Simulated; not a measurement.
**K3As (model cell, started as anti-ReO3 type): phonons and vibrational spectra**

The cell of K3As (model cell, started as anti-ReO3 type) is at rest. What are its phonons?

Calculated with an electronic-structure code; DFT PBEsol, scalar-relativistic, plane waves, PAW.

The structure was built from a prototype and need not be the compound's stable phase.

### 1. Set-up

Symmetry: Pm-3m, No. 221, cubic system. The conventional cell has a = 6.432 Å, b = 6.432 Å, c = 6.432 Å, α = 90.00°, β = 90.00°, γ = 90.00°. As has 6 K at 3.22 Å nearest. Nearest to K lie 2 As at 3.22 Å. Farther neighbours are not listed.

### 2. Zone-centre response

The cell comes from relaxations at this level that are not shown. The zone centre is the only wavevector solved here; it holds the modes that light can see, as far as symmetry allows. No field response is asked, since the mesh shows no gap.

Contents of input.yaml:

```yaml
crystal:
  lattice:
    - [6.4322185243, 0.0, 0.0]
    - [0.0, 6.4322185243, 0.0]
    - [0.0, 0.0, 6.4322185243]
  atoms:
    - { symbol: As, position: [0.0, 0.0, 0.0] }
    - { symbol: K, position: [0.5, 0.0, 0.0] }
    - { symbol: K, position: [0.0, 0.5, 0.0] }
    - { symbol: K, position: [0.0, 0.0, 0.5] }
kpoints:
  mp_grid: { grid: [6, 6, 6] }
hamiltonian:
  xc: pbesol
scf:
  occupations: { method: methfessel_paxton, width: 0.15 }
output:
  eigenvalues: true
phonons:
  method: dfpt
```

Run with:

```bash
$ dft run input.yaml --threads 4 --pin off --max-ram 7168MiB --backend cpu --events-out ev --progress --plain --runs-dir out
```

Numbers of over 12 decimals in the logs are rounded to 6 here.

Log:

```text
zone centre: on kpoints.mp_grid the ground state, and the responses unless they are solved on pairs of k-points, stand on 64 of the mesh's 216 k-points, reduced under 8 symmetry operations, with k and −k counted as one. Each operation leaves every solved displacement unchanged or reverses it
Engine: dft, x86_64-unknown-linux-gnu
Pseudopotentials: kind: paw
Pseudopotential: As, paw, valence charge 15, recommended cutoff 420 eV (normal), As.paw
Pseudopotential: K, paw, valence charge 9, recommended cutoff 420 eV (normal), K.paw
Functional definition: PBEsol
  exchange = pbesol_x
  correlation = pbesol_c
Crystal: 4 atoms, lattice volume = 266.123 Å³
Basis set: ecut = 420 eV, 5185 PW (Γ), exchange–correlation on 90×90×90 points (8 copies of the dense FFT grid, shifted against one another)
Bands: 26, of which v1, the nominal top of the filled ones, is band 21 counted from 1 (20 counted from 0)
Symmetry: 48 space group operations
k-points: 64 of 216 (irreducible under 8 space group operations)
Non-local potential: As, projectors of the file, l = 0: 2, l = 1: 2, l = 2: 3, l = 3: 1
Non-local potential: K, projectors of the file, l = 0: 3, l = 1: 2, l = 2: 2
PAW form: soft (Blöchl's): semilocal exchange-correlation on the pseudo side does not see the compensation charge
PAW frozen core: As, regenerated for the run's functional, and the local potential with it (the file was generated under x = pbe(κ = 0.804, μ = 0.219515), c = pbe(β = 0.066725))
PAW frozen core: K, regenerated for the run's functional, and the local potential with it (the file was generated under x = pbe(κ = 0.804, μ = 0.219515), c = pbe(β = 0.066725))
PAW one-centre angular grid: As, 590 points (default); XC on 64 Gauss nodes
PAW one-centre angular grid: K, 110 points (default); XC on 64 Gauss nodes
Initial density: superposition of atomic densities (neutral atoms: chi_scale 0, normalization atom), corrected by the library's trained network
Initial wavefunctions: pseudopotential atomic-orbital guess
Functional: x = pbesol(κ = 0.804, μ = 0.123457), c = pbesol(β = 0.046)
SCF iter   1: F=—  HF=-9361.881956 eV  |F-HF|=—  |Δ(HF+E_count)|=         —  Δρ=2.62e-3  dr2=6.69e-2  ethr=1.77e-3  ⟨swp⟩=6.9  Hψ=8217  notcnv=0
preconditioner: auto → LDOS  [insulator: Δε(μ)=0.101 eV  Ē_g=12.952 eV  σ=0.150 eV  W_gap=0.51  n_scr=32 (ndim 8)  ℏωp=11.6 eV  f_vac=0.416  D(μ)=2.23/eV (n_scr^D=6)  ε∞_Penn≈1.8  β→1.0]
SCF iter   2: F=—  HF=-9361.873873 eV  |F-HF|=—  |Δ(HF+E_count)|=   8.08e-3  S|Δr|=    0.00e0  Δρ=9.15e-4  dr2=8.98e-3  ethr=1.59e-4  ⟨swp⟩=2.0  Hψ=2431  notcnv=0
SCF iter   3: F=—  HF=-9361.872762 eV  |F-HF|=—  |Δ(HF+E_count)|=   1.11e-3  S|Δr|=    0.00e0  Δρ=2.96e-4  dr2=5.50e-4  ethr=2.14e-5  ⟨swp⟩=2.0  Hψ=2968  notcnv=0
SCF iter   4: F=—  HF=-9361.872705 eV  |F-HF|=—  |Δ(HF+E_count)|=   5.69e-5  S|Δr|=    0.00e0  Δρ=8.86e-5  dr2=2.58e-5  ethr=1.31e-6  ⟨swp⟩=2.0  Hψ=2977  notcnv=0
SCF iter   5: F=—  HF=-9361.872695 eV  |F-HF|=—  |Δ(HF+E_count)|=   1.03e-5  S|Δr|=    0.00e0  Δρ=3.21e-5  dr2=3.67e-6  ethr=6.13e-8  ⟨swp⟩=2.0  Hψ=2973  notcnv=0
SCF iter   6: F=—  HF=-9361.872645 eV  |F-HF|=—  |Δ(HF+E_count)|=   5.05e-5  S|Δr|=    0.00e0  Δρ=6.39e-6  dr2=1.75e-7  ethr=8.74e-9  ⟨swp⟩=2.0  Hψ=2971  notcnv=0
SCF iter   7: F=—  HF=-9361.872645 eV  |F-HF|=—  |Δ(HF+E_count)|=   8.05e-8  S|Δr|=    0.00e0  Δρ=1.20e-6  dr2=2.82e-9  ethr=4.17e-10  ⟨swp⟩=3.0  Hψ=2985  notcnv=0
SCF iter   8: F=—  HF=-9361.872645 eV  |F-HF|=—  |Δ(HF+E_count)|=   5.34e-9  S|Δr|=    0.00e0  Δρ=1.37e-7  dr2=1.03e-10  ethr=6.72e-12  ⟨swp⟩=2.0  Hψ=2977  notcnv=0
SCF iter   9: F=-9361.872645 eV  HF=-9361.872645 eV  |F-HF|=1.82e-12  |Δ(HF+E_count)|=  8.37e-11  S|Δr|=    0.00e0  Δρ=1.47e-8  dr2=2.28e-12  ethr=1.00e-12  ⟨swp⟩=9.6  Hψ=7291  notcnv=0
SCF 1 converged in 9 iterations: F = -9361.872645 eV  dr2 = 2.28e-12
  greatest PAW one-centre occupation: 0.999 electrons in one spin orbital (limit 2), on the As atom at site 0 (counted from 0), in its partial waves of l = 2
DFPT response loops at Γ: preconditioner auto → none (partly filled bands, converged f_vac=0.412); β = 0.50; Broyden in place of MSR1
SCF converged after 9 iterations
Stability not checked: this state was not tested for a lower state beside it, because cold or Methfessel-Paxton smearing, or corrected tetrahedra, fill the levels in a way that the test cannot read (fill_not_monotonic; see scf.lower_state_search)
Free energy (F): -9361.872645 eV
Harris-Foulkes:  -9361.872645 eV  (|F-HF|=1.82e-12)
Internal energy: -9361.876161 eV  (E = F + TS)
E sigma→0 (E₀):  -9361.873524 eV
Entropy (-TS):   0.003516 eV (0.879 meV/atom)
Fermi energy:    1.394271 eV
Step filling:    the computed levels leave a gap of 0.0000 eV = 0.0 smearing widths at the electron count; against every level under it full and every level over it empty, smearing changes F+E_penalty+E_count by +3.469 meV and its σ→0 estimate by +2.590 meV
--- Per-component energies (eV) ---
  E_band       = -742.597793
  E_kinetic    = 862.477472
  E_local      = -5752.539253  (includes V_loc(G=0)·N_el)
  E_nonlocal   = -627.207041
  E_hartree    = 2599.612473
  E_xc         = -476.811256
  E_vxc        = -567.208662  (∫ρ·V_xc dr)
  E_paw        = -4078.511799  (= ΣΔE_a)
  E_vpaw       = 142.654662  (= ΣTr[D̂ρ^β])
  E_aug_tail   = -0.000002  (compensation charges beyond the density's cutoff)
  E_ewald      = -1890.186839
  E_core_change = 1.290084  (= ΣΔE_core)
  E_smearing   = 0.003516  (= −TS)
  E_closure    = 0.000000  (closes the sum)
  Σ components = -9361.872645   (vs F -9361.872645, Δ=0.00e0)
--- Band table (eV; the first three rows and the last of 64) ---
  k-point 0: bands = [... 17 lower, -7.2381, 1.0556, 1.3096, 1.3096, 1.3096, 3.7986, 3.7986, 4.8642, ... 1 higher]
  k-point 1: bands = [... 17 lower, -7.2116, 0.8350, 1.3017, 1.3017, 1.4726, 3.6477, 3.9171, 4.6436, ... 1 higher]
  k-point 2: bands = [... 17 lower, -7.1576, 0.5113, 1.2858, 1.2858, 1.8208, 3.0775, 4.2381, 4.4202, ... 1 higher]
  k-point 63: bands = [... 17 lower, -6.9186, 0.5097, 0.5097, 0.5097, 3.1264, 3.2929, 3.2929, 3.2929, ... 1 higher]
--- Phonons (Γ-DFPT): 3 representative perturbations + reference, on 64 of 216 k-points (Σ response iterations 10) ---
  k mesh reduced under 8 symmetry operations, with k and −k counted as one. Each operation leaves every solved displacement unchanged or reverses it
  ASR residual: 1.112e-5 → 0.000e0 eV/Å²; symmetrization residual: 5.640e-6 eV/Å²
  ASR residual per site (eV/Å²): 4.29e-6 1.11e-5 1.11e-5 1.11e-5
  Γ frequencies (cm⁻¹): 0.00 0.00 0.00 41.06 41.06 41.06 69.08 69.08 69.08 161.75 161.75 161.75
  non-analytic LO–TO correction: not included (Born effective charges unavailable; polar crystals: no LO–TO splitting at Γ)
```

Run time: 15 s. Hardware: 4 threads of AMD EPYC 9R45 (Zen 5), shared host; peak memory 1.8 GiB; 56 s of CPU time.

Numbers from this step:

| Property | Result |
| --- | --- |
| volume per atom | 66.53 Å³ |
| gap on the k-mesh | 0 eV |
| sum-rule residual before enforcement | 1.11e-5 eV/Å² |
| point group | m-3m |
| highest optical mode at the zone centre (no LO-TO term) | 161.8 cm⁻¹ |
| lowest optical zone-centre mode | 41.06 cm⁻¹ |

Patterns of degenerate modes are one choice out of their space. Modes at Γ, with each element's share of the kinetic energy:

```tsv
mode	frequency (cm⁻¹)	symmetry	As %	K %
1	0.0	acoustic	39	61
2	0.0	acoustic	39	61
3	0.0	acoustic	39	61
4	41.1	T2u	0	100
5	41.1	T2u	0	100
6	41.1	T2u	0	100
7	69.1	T1u	33	67
8	69.1	T1u	33	67
9	69.1	T1u	33	67
10	161.8	T1u	28	72
11	161.8	T1u	28	72
12	161.8	T1u	28	72
```

Displacements in mode 6 (41.1 cm⁻¹), the largest set to 1:
```
As1  0.00  0.00  0.00
K2   0.00 -1.00  0.00
K3  -0.01  0.00  0.00
K4   0.01  1.00  0.00
```

Displacements in mode 12 (161.8 cm⁻¹), the largest set to 1:
```
As1  0.00  0.01 -0.45
K2   0.00  0.00 -0.07
K3   0.00 -0.02 -0.07
K4   0.00  0.00  1.00
```

Before it was imposed, the acoustic sum rule was missed by 1.1e-5 eV/Å². Small misses are needed for a sound result but don't prove that mesh and cutoff are converged. The lowest optical mode is real, 41.1 cm⁻¹.

### 3. Isotope substitution

An isotope changes the mass and not the force constants, so no new electronic calculation is needed; the shifts show which modes move this element.

The same force constants with the mass of K changed from 39.098 to 40.962 u (phonopy, no LO-TO term). Both lists are sorted by frequency; levels can cross, so a row need not hold one and the same mode. Modes under 3 cm⁻¹ are left out. Isotope shifts, by row:

```tsv
q	rank	natural mass (cm⁻¹)	changed mass (cm⁻¹)
0 0 0	4	41.06	40.12
0 0 0	5	41.06	40.12
0 0 0	6	41.06	40.12
0 0 0	7	69.08	68.02
0 0 0	8	69.08	68.02
0 0 0	9	69.08	68.02
0 0 0	10	161.8	159.1
0 0 0	11	161.8	159.1
0 0 0	12	161.8	159.1
```

A mode of this element alone would shift by -2.30 %. The highest zone-centre frequency without the field goes from 161.8 to 159.1 cm⁻¹ (-1.7 %). The product of the frequency ratios over all optical modes at Γ is 0.847; the product rule, (m/m′)^(3k/2) (M′/M)^(3/2) with k = 3 such atoms and M the mass of the cell, gives 0.847.

### 4. Outcome

```yaml
space_group_within_0p01_a: Pm-3m
volume_per_atom: 66.5 Å³
electronic_character: no gap on this mesh
highest_optical_mode_at_the_zone_centre_no_lo_to_term: 162 cm⁻¹
lowest_optical_zone_centre_mode: 41.1 cm⁻¹
imaginary_modes_at_gamma_the_only_wavevector_solved: none
```

What this shows: The structure is stable against zone-centre distortions, since no mode there is imaginary; runs at other wavevectors are not part of this account. The optical modes at Γ span 41 to 162 cm⁻¹. The dispersion is not part of this account. The highest mode in this list at Γ, 161.8 cm⁻¹, is mostly motion of K (72 % of the kinetic energy). With no gap, or one that is small against the smearing, the frequencies hang on the k mesh and the smearing, most of all near Kohn anomalies. The starting cell was built on a prototype and not taken from a measurement, so the phase need not exist. These are harmonic frequencies at zero temperature: anharmonic shifts, linewidths and thermal expansion are left out.

[Logs are printed without paths, hosts, clocks, repeated set-up lines and the standing remarks that a program may print on its own settings, such as how far it seeks lower states.]

[Hosts, paths, dates, database ids (printed as entryN), source tags and the programs' standing remarks are cut or masked in the printed files.]
